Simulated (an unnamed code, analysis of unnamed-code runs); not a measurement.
# Migration in CsLiBr2 (P4/nmm): V_Br hop (4.2 Å), charge +1

How high is the barrier when Br changes place in CsLiBr2 (P4/nmm)? The case: V_Br hop (4.2 Å), charge +1, in a cell of 64 host atoms with 1 Br taken out.

Program: the unnamed code. Level of theory: plane-wave PAW DFT, PBEsol; nudged elastic band between two relaxed defect structures at fixed charge in a uniform background. Results are calculated unless marked as measured.

This is a report of a sequence of runs, with most program output left out.

**1. Set-up**

The cell holds 63 atoms: 16 Cs, 16 Li and 31 Br. Cell: a = 14.446 Å, b = 14.446 Å, c = 9.811 Å, α = 90.0°, β = 90.0°, γ = 90.0°. It derives from CsLiBr2 (space group P4/nmm). Nearest the centre at fractional (0.312, 0.438, 0.833): Li8 at 1.52 Å, Br31 at 2.08 Å, Cs19 at 3.14 Å, Cs3 at 3.14 Å, Br13 at 3.29 Å, Br60 at 3.29 Å, Li5 at 3.77 Å, Li21 at 3.77 Å. The cell carries charge +1.

The cell's shortest repeat is 9.8 Å.

**2. Relaxation of the start point, charge +1**

A barrier is counted from a minimum, so both ends are relaxed first. Small random displacements break the symmetry of the ideal sites, so that the defect can distort if it gains by it. The charge of +1 is set by the electron count, and a uniform background keeps the cell neutral.

The input, qp1.start/input.yaml:

```yaml
crystal:
  lattice:
    - [10.21487051, 10.21487051, 0.0]
    - [-10.21487051, 10.21487051, 0.0]
    - [0.0, 0.0, 9.8110832]
  atoms:
    - { symbol: Cs, position: [0.125, 0.125, 0.2995137] }
    - { symbol: Cs, position: [0.375, 0.375, 0.2995137] }
    - { symbol: Cs, position: [0.125, 0.375, 0.7004863] }
    - { symbol: Cs, position: [0.375, 0.125, 0.7004863] }
    - { symbol: Li, position: [0.125, 0.375, 0.08388538] }
    - { symbol: Li, position: [0.375, 0.125, 0.08388538] }
    - { symbol: Li, position: [0.125, 0.125, 0.91611462] }
    - { symbol: Li, position: [0.375, 0.375, 0.91611462] }
[... 51 atom lines left out ...]
    - { symbol: Br, position: [0.5, 0.5, 0.0] }
    - { symbol: Br, position: [0.75, 0.75, 0.0] }
    - { symbol: Br, position: [0.5, 0.75, 0.0] }
    - { symbol: Br, position: [0.75, 0.5, 0.0] }
total_charge: 1
basis:
  ecutwfc: 420
  xc_grid: 2
hamiltonian:
  xc: pbesol
kpoints:
  mp_grid: { grid: [1, 1, 1], shift: [0.25, 0.25, 0.25] }
scf:
  occupations: { method: fixed }
  max_iter: 100
output:
  forces: true
relax:
  f_tol: 0.02
  max_steps: 70
  random_displacement: { amplitude: 0.03, seed: 7279 }
```

The run is started by

```
$ dft run input.yaml --threads 32 --pin off --max-ram 84787MiB --backend cuda --events-out ev --progress --plain --runs-dir out --max-vram 78GiB
```

It took 3.7 s on 1 × NVIDIA GB200 with 32 threads of Arm Neoverse V2, shared host; peak memory 1.5 GiB.

Relaxation path:

```csv
step,energy less that of the first step (eV),largest force component (eV/Å)
1,0.0000,0.7228
2,-0.3640,0.2973
3,-0.4501,0.0728
4,-0.4582,0.0334
5,-0.4574,0.0296
6,-0.4608,0.0143
```

Relaxation step 5 was tried and not accepted.

The atoms that moved most (Å, from the sites as typed, ahead of the random displacement, the mean shift of all atoms taken out):

```csv
atom,dx,dy,dz,length
Li8,0.002,0.004,0.364,0.364
Cs19,-0.128,0.122,0.019,0.178
Cs34,0.126,0.119,0.020,0.175
Cs4,0.122,-0.120,0.020,0.173
Cs3,-0.122,-0.121,0.018,0.172
Br31,0.032,0.006,-0.118,0.123
Br46,-0.030,0.001,-0.114,0.118
Br13,-0.002,0.036,-0.109,0.114
```

Neighbours of Br31 at the end:

```csv
atom,distance (Å)
Li8,2.546
Li22,2.732
Li21,2.733
Li5,2.739
Br13,3.566
Br60,3.567
Br29,3.625
Br28,3.627
```

Read from the output:

* free energy: -177560.7773 eV
* r.m.s. move of the farther half of the atoms: 0.02939 Å
* largest move from the ideal geometry of this structure, a common shift of the far atoms taken out: 0.3647 Å

The relaxation gained 0.461 eV and ended with a largest force component of 0.014 eV/Å.

**3. Relaxation of the end point, charge +1**

The end point is relaxed in the same cell and settings, so that the two energies compare. Atoms more than 3.2 Å from the middle of the hop start where the first relaxation left them, the nearer ones on or close to their ideal places, with small random displacements.

The input, qp1.end/input.yaml:

```yaml
crystal:
  lattice:
    - [10.21487051, 10.21487051, 0.0]
    - [-10.21487051, 10.21487051, 0.0]
    - [0.0, 0.0, 9.8110832]
  atoms:
    - { symbol: Cs, position: [0.12373087, 0.12342342, 0.29973988] }
    - { symbol: Cs, position: [0.37534115, 0.37514127, 0.29127141] }
    - { symbol: Cs, position: [0.125, 0.375, 0.7004863] }
[... 1 atom line left out ...]
    - { symbol: Li, position: [0.12380667, 0.37505177, 0.08370999] }
[... 2 atom lines left out ...]
    - { symbol: Li, position: [0.375, 0.375, 0.91611462] }
[... 4 atom lines left out ...]
    - { symbol: Br, position: [0.25189505, 0.25168145, -0.01108839] }
[... 5 atom lines left out ...]
    - { symbol: Cs, position: [0.375, 0.625, 0.7004863] }
[... 1 atom line left out ...]
    - { symbol: Li, position: [0.37515724, 0.62662403, 0.08399281] }
    - { symbol: Li, position: [0.12278623, 0.62718984, 0.91464273] }
[... 1 atom line left out ...]
    - { symbol: Br, position: [0.12725563, 0.62260426, 0.66295625] }
[... 6 atom lines left out ...]
    - { symbol: Br, position: [0.375, 0.375, -0.334079] }
[... 14 atom lines left out ...]
    - { symbol: Br, position: [0.49885867, 0.25136316, -0.0116583] }
[... 13 atom lines left out ...]
    - { symbol: Br, position: [0.49900444, 0.49832869, -0.00990298] }
[... 2 atom lines left out ...]
    - { symbol: Br, position: [0.74970408, 0.49957812, 0.00071133] }
total_charge: 1
basis:
  ecutwfc: 420
  xc_grid: 2
hamiltonian:
  xc: pbesol
kpoints:
  mp_grid: { grid: [1, 1, 1], shift: [0.25, 0.25, 0.25] }
scf:
  occupations: { method: fixed }
  max_iter: 100
output:
  forces: true
relax:
  f_tol: 0.02
  max_steps: 70
  random_displacement: { amplitude: 0.01, seed: 7279 }
```

It took 3.2 s on 1 × NVIDIA GB200 with 32 threads; peak memory 1.4 GiB.

Relaxation path:

```csv
step,energy less that of the first step (eV),largest force component (eV/Å)
1,0.0000,0.6474
2,-0.7044,0.2182
3,-0.8468,0.0781
4,-0.8530,0.0398
5,-0.8634,0.0101
```

The atoms that moved most (Å, from the sites as typed, ahead of the random displacement):

```csv
atom,dx,dy,dz,length
Li8,0.311,0.006,-0.087,0.323
Br60,-0.219,-0.184,0.090,0.300
Li5,0.023,-0.289,0.073,0.299
Li21,0.017,0.288,0.071,0.297
Br13,-0.208,0.183,0.099,0.294
Br29,0.207,-0.206,-0.014,0.293
Br28,0.207,0.202,-0.014,0.290
Li22,-0.254,-0.001,-0.063,0.262
```

Neighbours of Br31 at the end:

```csv
atom,distance (Å)
Li8,2.423
Cs2,3.519
Cs19,3.649
Cs3,3.649
Cs4,3.658
Cs34,3.658
Br13,4.051
Br60,4.054
```

This step gave:

```yaml
free_energy: -177561.1566 eV
r_m_s_move_of_the_farther_half_of_the_atoms: 0.03190 Å
largest_move_from_the_ideal_geometry_of_this_structure_a_common_shift_of_the_far_atoms_taken_out: 0.3250 Å
```

The relaxation gained 0.863 eV and ended with a largest force component of 0.010 eV/Å. The end lies 0.379 eV below the start.

**4. Nudged elastic band, charge +1**

5 movable images are laid between the ends on a pair-potential path, which keeps atoms from colliding in the first guess. Each image feels the true force across the path and a spring force along it. The highest image is set to climb to the top of the path.

This step: plane-wave PAW DFT, PBEsol; nudged elastic band between two relaxed defect structures at fixed charge in a uniform background.

The input, qp1.neb/input.yaml:

```yaml
crystal:
  lattice:
    - [10.21487051, 10.21487051, 0.0]
    - [-10.21487051, 10.21487051, 0.0]
    - [0.0, 0.0, 9.8110832]
  atoms:
    - { symbol: Cs, position: [0.12342171, 0.12344421, 0.30005547] }
    - { symbol: Cs, position: [0.37503199, 0.37516206, 0.291587] }
    - { symbol: Cs, position: [0.11307815, 0.37491059, 0.70260043] }
    - { symbol: Cs, position: [0.37502262, 0.11300012, 0.70283357] }
    - { symbol: Li, position: [0.12349751, 0.37507256, 0.08402558] }
    - { symbol: Li, position: [0.37496886, 0.1236779, 0.08422086] }
    - { symbol: Li, position: [0.12255624, 0.12271932, 0.91495129] }
    - { symbol: Li, position: [0.37519919, 0.37494741, 0.9535439] }
    - { symbol: Br, position: [0.12734058, 0.12734313, 0.66330324] }
    - { symbol: Br, position: [0.13079843, 0.37517632, 0.33739619] }
    - { symbol: Br, position: [0.3751258, 0.13091151, 0.33754436] }
    - { symbol: Br, position: [-5.265e-05, -0.00022574, -0.00130453] }
    - { symbol: Br, position: [0.25158589, 0.25170224, -0.0107728] }
    - { symbol: Br, position: [0.00078211, 0.24993577, 0.00163478] }
    - { symbol: Br, position: [0.25004373, 0.0009181, 0.0015673] }
    - { symbol: Cs, position: [0.12315767, 0.62669515, 0.30007133] }
    - { symbol: Cs, position: [0.3749469, 0.8751199, 0.30089274] }
    - { symbol: Cs, position: [0.12283431, 0.87497493, 0.69967743] }
    - { symbol: Cs, position: [0.37467252, 0.6370922, 0.70276839] }
    - { symbol: Li, position: [0.12409169, 0.87506778, 0.08478641] }
    - { symbol: Li, position: [0.37484808, 0.62664482, 0.0843084] }
    - { symbol: Li, position: [0.12247708, 0.62721063, 0.91495832] }
    - { symbol: Li, position: [0.37482825, 0.87504844, 0.92005783] }
    - { symbol: Br, position: [0.12694647, 0.62262505, 0.66327184] }
    - { symbol: Br, position: [0.3747436, 0.8750264, 0.66624957] }
    - { symbol: Br, position: [0.12566128, 0.87513169, 0.33664419] }
    - { symbol: Br, position: [0.37469273, 0.61941671, 0.3376601] }
    - { symbol: Br, position: [0.00091755, 0.49980819, 0.00154602] }
    - { symbol: Br, position: [0.24971687, 0.74932614, 0.00155661] }
    - { symbol: Br, position: [-0.00035743, 0.74996235, -0.00054785] }
    - { symbol: Br, position: [0.25179625, 0.49855967, -0.01173263] }
    - { symbol: Cs, position: [0.62665264, 0.12321801, 0.29971767] }
    - { symbol: Cs, position: [0.87507037, 0.3746241, 0.3007563] }
    - { symbol: Cs, position: [0.63693602, 0.37453962, 0.70281678] }
    - { symbol: Cs, position: [0.87488796, 0.12264211, 0.69942369] }
    - { symbol: Li, position: [0.62670261, 0.37493177, 0.08419564] }
    - { symbol: Li, position: [0.87508164, 0.12379504, 0.08446604] }
    - { symbol: Li, position: [0.62732936, 0.12229805, 0.91477443] }
    - { symbol: Li, position: [0.87505341, 0.37469926, 0.91992951] }
    - { symbol: Br, position: [0.62260472, 0.12698465, 0.66307628] }
    - { symbol: Br, position: [0.8749999, 0.37459313, 0.66615151] }
    - { symbol: Br, position: [0.6193563, 0.37476266, 0.33761442] }
    - { symbol: Br, position: [0.87505543, 0.12525686, 0.33639897] }
    - { symbol: Br, position: [0.49994979, 0.00061959, 0.00159773] }
    - { symbol: Br, position: [0.74926048, 0.24961211, 0.00139148] }
    - { symbol: Br, position: [0.49854951, 0.25138395, -0.01134271] }
    - { symbol: Br, position: [0.75008196, -0.00045649, -0.0010475] }
    - { symbol: Cs, position: [0.62636259, 0.62632978, 0.30003751] }
    - { symbol: Cs, position: [0.87497961, 0.8746886, 0.30025241] }
    - { symbol: Cs, position: [0.62679248, 0.87470357, 0.69948296] }
    - { symbol: Cs, position: [0.87468695, 0.62668229, 0.69943539] }
    - { symbol: Li, position: [0.62584021, 0.87479436, 0.08461583] }
    - { symbol: Li, position: [0.87487504, 0.62579819, 0.08459615] }
    - { symbol: Li, position: [0.62706942, 0.62706954, 0.91501696] }
    - { symbol: Li, position: [0.87490854, 0.87464651, 0.91539146] }
    - { symbol: Br, position: [0.62217045, 0.62214385, 0.66335446] }
    - { symbol: Br, position: [0.87483134, 0.87455263, 0.66330144] }
    - { symbol: Br, position: [0.62420046, 0.87477663, 0.33649676] }
    - { symbol: Br, position: [0.87476017, 0.62392832, 0.3364928] }
    - { symbol: Br, position: [0.49869529, 0.49834948, -0.00958739] }
    - { symbol: Br, position: [0.74976229, 0.74967881, -0.00084891] }
    - { symbol: Br, position: [0.49962839, 0.74917671, 0.00126415] }
    - { symbol: Br, position: [0.74939492, 0.49959891, 0.00102692] }
total_charge: 1
basis:
  ecutwfc: 420
  xc_grid: 2
hamiltonian:
  xc: pbesol
kpoints:
  mp_grid: { grid: [1, 1, 1], shift: [0.25, 0.25, 0.25] }
scf:
  occupations: { method: fixed }
  max_iter: 100
output:
  forces: true
neb:
  images: 5
  f_tol: 0.04
  climbing: true
  initial_path: idpp
  max_iterations: 45
  order_check: false
  final_atoms:
    - { symbol: Cs, position: [0.12443574, 0.12338696, 0.30364237] }
    - { symbol: Cs, position: [0.37787931, 0.3723746, 0.30410177] }
    - { symbol: Cs, position: [0.1230342, 0.37200215, 0.69520937] }
[... 1 atom line left out ...]
    - { symbol: Li, position: [0.11063455, 0.35969432, 0.09154335] }
[... 2 atom lines left out ...]
    - { symbol: Li, position: [0.39031073, 0.35996138, 0.90760422] }
[... 4 atom lines left out ...]
    - { symbol: Br, position: [0.25051475, 0.27074266, -0.00058626] }
[... 5 atom lines left out ...]
    - { symbol: Cs, position: [0.37764456, 0.62706195, 0.69525303] }
[... 1 atom line left out ...]
    - { symbol: Li, position: [0.38992698, 0.63979139, 0.09163546] }
    - { symbol: Li, position: [0.11010749, 0.63948541, 0.9085835] }
[... 1 atom line left out ...]
    - { symbol: Br, position: [0.12597429, 0.62366886, 0.66374411] }
[... 6 atom lines left out ...]
    - { symbol: Br, position: [0.37465694, 0.37545998, -0.33725079] }
[... 14 atom lines left out ...]
    - { symbol: Br, position: [0.50367731, 0.24673986, 0.00143586] }
[... 13 atom lines left out ...]
    - { symbol: Br, position: [0.47910111, 0.49997256, -0.00038155] }
[... 2 atom lines left out ...]
    - { symbol: Br, position: [0.75012864, 0.49945348, -0.00023114] }
```

Run time: 18 s. Hardware: 1 × NVIDIA GB200 with 32 threads; peak memory 2.6 GiB; 60 s of CPU time.

The path, image by image:

```csv
image,path (Å),energy (eV),"Br31: x, y, z (Å)"
0,0.000,0.0000,"-2.521, 7.665, -0.115"
1,0.808,0.0540,"-2.397, 7.704, -0.627"
2,1.616,0.2060,"-2.154, 7.712, -1.235"
3,2.415,0.3220,"-1.730, 7.687, -1.836"
4,3.359,0.1040,"-1.093, 7.683, -2.479"
5,4.291,-0.2720,"-0.441, 7.674, -2.991"
6,5.223,-0.3800,"-0.008, 7.662, -3.309"
```

This step gave:

| Property | Result |
| --- | --- |
| free energy | -177560.4549 eV |
| barrier forward | 0.3224 eV |
| barrier backward | 0.7017 eV |
| end less start | -0.3793 eV |
| hop length | 4.064 Å |

Track of the atom that was set to move:

```csv
image,x (Å),y (Å),z (Å),nearest neighbour,distance (Å)
0,-2.521,7.665,-0.115,Li,2.546
1,-2.397,7.704,-0.627,Li,2.478
2,-2.154,7.712,-1.235,Li,2.403
3,-1.73,7.687,-1.836,Li,2.347
4,-1.093,7.683,-2.479,Li,2.352
5,-0.441,7.674,-2.991,Li,2.415
6,-0.008,7.662,-3.309,Li,2.423
```

The band met its tolerance of 0.04 eV/Å after 7 iterations, with image 3 on top (the start counts as 0). Br31, which moves farthest between the ends, has 4 Li at 2.55 to 2.74 Å nearest at the start and 1 Li at 2.35 Å at the top.

**5. Single point at the start point, PBEsol, denser k-mesh**

Three single points on a mesh of more k-points (start, top, end) test the sampling. The start is shown; top and end are run alike.

This step: plane-wave PAW DFT, PBEsol; single point of a defect supercell on a structure of the PBEsol path.

The input, qp1.start.mesh/input.yaml:

```yaml
crystal:
  lattice:
    - [10.21487051, 10.21487051, 0.0]
    - [-10.21487051, 10.21487051, 0.0]
    - [0.0, 0.0, 9.8110832]
  atoms:
    - { symbol: Cs, position: [0.12342171, 0.12344421, 0.30005547] }
    - { symbol: Cs, position: [0.37503199, 0.37516206, 0.291587] }
    - { symbol: Cs, position: [0.11307815, 0.37491059, 0.70260043] }
[... 1 atom line left out ...]
    - { symbol: Li, position: [0.12349751, 0.37507256, 0.08402558] }
[... 2 atom lines left out ...]
    - { symbol: Li, position: [0.37519919, 0.37494741, 0.9535439] }
[... 4 atom lines left out ...]
    - { symbol: Br, position: [0.25158589, 0.25170224, -0.0107728] }
[... 5 atom lines left out ...]
    - { symbol: Cs, position: [0.37467252, 0.6370922, 0.70276839] }
[... 1 atom line left out ...]
    - { symbol: Li, position: [0.37484808, 0.62664482, 0.0843084] }
    - { symbol: Li, position: [0.12247708, 0.62721063, 0.91495832] }
[... 1 atom line left out ...]
    - { symbol: Br, position: [0.12694647, 0.62262505, 0.66327184] }
[... 6 atom lines left out ...]
    - { symbol: Br, position: [0.25179625, 0.49855967, -0.01173263] }
[... 14 atom lines left out ...]
    - { symbol: Br, position: [0.49854951, 0.25138395, -0.01134271] }
[... 13 atom lines left out ...]
    - { symbol: Br, position: [0.49869529, 0.49834948, -0.00958739] }
[... 2 atom lines left out ...]
    - { symbol: Br, position: [0.74939492, 0.49959891, 0.00102692] }
total_charge: 1
basis:
  ecutwfc: 420
  xc_grid: 2
hamiltonian:
  xc: pbesol
kpoints:
  mp_grid: { grid: [2, 2, 2], shift: [0.5, 0.5, 0.5] }
scf:
  occupations: { method: fixed }
  max_iter: 100
output:
  forces: true
  eigenvalues: true
checkpoint:
  write: "../qp1.start.mesh.run"
  compress: false
  write_wavefunctions: false
  write_every: 100000
```

Run time: 1.9 s. Hardware: 1 × NVIDIA GB200 with 32 threads; peak memory 1.3 GiB.

This step gave:

```yaml
free_energy: -177560.7772 eV
```

**6. Barrier from single points, PBEsol, denser k-mesh**

Analysis of the runs above: barrier from PBEsol single points on the PBEsol path.

It gives:

- barrier forward: 0.3224 eV
- barrier backward: 0.7017 eV
- end less start: -0.3793 eV

This gives 0.322 eV against the band's 0.322 eV (backward 0.702 against 0.702 eV). This mesh holds only the band's own point and its sign variants, so it tests the average over those and no finer sampling.

(Part 1 of 2 ends here.)

[Logs are printed without paths, hosts, clocks, repeated set-up lines and the standing remarks that a program may print on its own settings, such as how far it seeks lower states.]

[Hosts, paths, dates, database ids (printed as entryN), source tags and the programs' standing remarks are cut or masked in the printed files.]
